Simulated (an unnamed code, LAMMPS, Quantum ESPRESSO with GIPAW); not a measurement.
# From local structure to NMR parameters in P4K10O15

The model is a phosphate glass of 29 atoms, P4K10O15, relaxed by DFT.

```xyz
29
Lattice="7.8985 0.0000 0.0000 0.0000 7.8985 0.0000 0.0000 0.0000 7.8985" Properties=species:S:1:pos:R:3 pbc="T T T"
P     3.8624    2.6922    5.5099
P     4.2963    5.4674    7.1843
P     7.8256    1.7715    0.1401
P     0.2111    6.3811    3.4597
K     1.3518    4.4998    7.0309
K     5.7857   -0.2501    1.3402
K     2.0430    7.4132    1.0239
K     6.5979    4.3285    5.2168
K     1.7082    8.2483    5.7204
K     6.6402    4.6184    1.2084
K     3.1771    5.2933    3.7785
K     3.9224    2.6226    1.0688
K     6.1801    0.2475    5.5167
K     0.5962    2.5543    3.2159
O     6.7254    2.0895    1.2135
O     0.8727    5.4988    2.3385
O     3.9285    5.2728    0.7786
O     3.9890    1.4735    6.4130
O     2.4379    3.0291    5.0661
O     0.6954    5.8747    4.8430
O    -1.3519    6.2497    3.3569
O     7.5356    2.5611    6.7362
O     7.8164    0.2481   -0.1815
O     5.7268    5.9781    7.0374
O     3.2512    6.2524    6.4095
O     1.3347    2.1804    0.7062
O     4.8311    2.7304    4.3202
O     0.6442    7.8657    3.2926
O     4.3324    3.9301    6.5746
```

Atoms are numbered through the whole cell, in this order.

```csv
atom,surroundings,further,mean bond (Å),bridge angle (°)
P1,Q1,next 1 P,1.571,154
P2,Q1,next 1 P,1.562,154
P3,Q0,-,1.562,-
P4,Q0,-,1.563,-
```

**Question.** What NMR parameters does DFT with PBE give for these sites (GIPAW shieldings, PAW field gradients)?

To turn shieldings into shifts, lines fitted to measured solids are used. 31P: δ = (280.7 − σ) / 1.331, zero at 85 % H3PO4, fitted to 6 measured sites in AlPO4, BPO4, CaHPO4·2H2O, GaPO4, Li3PO4 and NH4H2PO4, with a scatter of 1.1 ppm (standard error over the points kept). Those crystals were relaxed in atoms and cell by the unnamed code on the PAW set used for this model (soft_2). The σ that goes into the line is σ_iso plus the shape term of a spherical sample, 8.4 ppm here.

σ_iso is given with the printed shape term taken off. These nuclei have spin ½ and no quadrupolar coupling.

```csv
atom,σ_iso (ppm),span (ppm),δ_iso (ppm)
P1,273.7,174.7,-1.0
P2,277.6,161.6,-3.9
P3,266.5,25.9,4.4
P4,262.1,23.3,7.7
```

The mean 31P shift falls with the number of bridging anions, by 8 ppm per bridge from Q0 to Q1, the order on which Qn assignments rest, though with so few atoms angles weigh in as well. The shares of structural units belong to this one small cell, cooled at 100 K/ps, and are not those of a real glass. With so few bridging anions this composition lies at or beyond the edge of glass formation, so the cell is a disordered model more than a glass that can be cast. The cell's shape was held, which leaves principal stresses that differ by up to 3.5 GPa. The cell is left under a pressure of 3.4 GPa by the relaxation at fixed volume, which shifts bonds, angles and the values that follow them. The response used a single k-point, (¼, ¼, ¼). In tests on three oxide cells of about 25 atoms that left errors of 1 to 3.5 ppm on Si and Al, under 1 ppm on B, Li and H and 5 to 12 ppm on O (r.m.s., against a shifted 2×2×2 mesh); other nuclei were not tested. Spans missed by up to 10 ppm on Si and Al and by tens of ppm on O, so none are given for anions. The reference line of 31P has a scatter of 1.1 ppm.

Wall times in the study that this comes from, which may hold more runs than are used here (PBE, K10P4O15, 29 atoms), on shared hosts:

| program | run | k-mesh | cutoff | hardware | wall time |
| --- | --- | --- | --- | --- | --- |
| unnamed code | SCF and fields at the nuclei | 2×2×2 | 420 eV | 2 threads of Intel Xeon at 2.30GHz | 18 s |

Each time is that of one step. Some steps read the files of earlier runs, which need not all be listed here.

[Logs are printed without paths, hosts, clocks, repeated set-up lines and the standing remarks that a program may print on its own settings, such as how far it seeks lower states.]

[Hosts, paths, dates, database ids (printed as entryN), source tags and the programs' standing remarks are cut or masked in the printed files.]

[Where a shifted k mesh is named, it is that of the shielding runs; field gradients and relaxations by the unnamed code can have run on the unshifted mesh.]

[This study's Quantum ESPRESSO runs used a patched development version (8.0dev).]
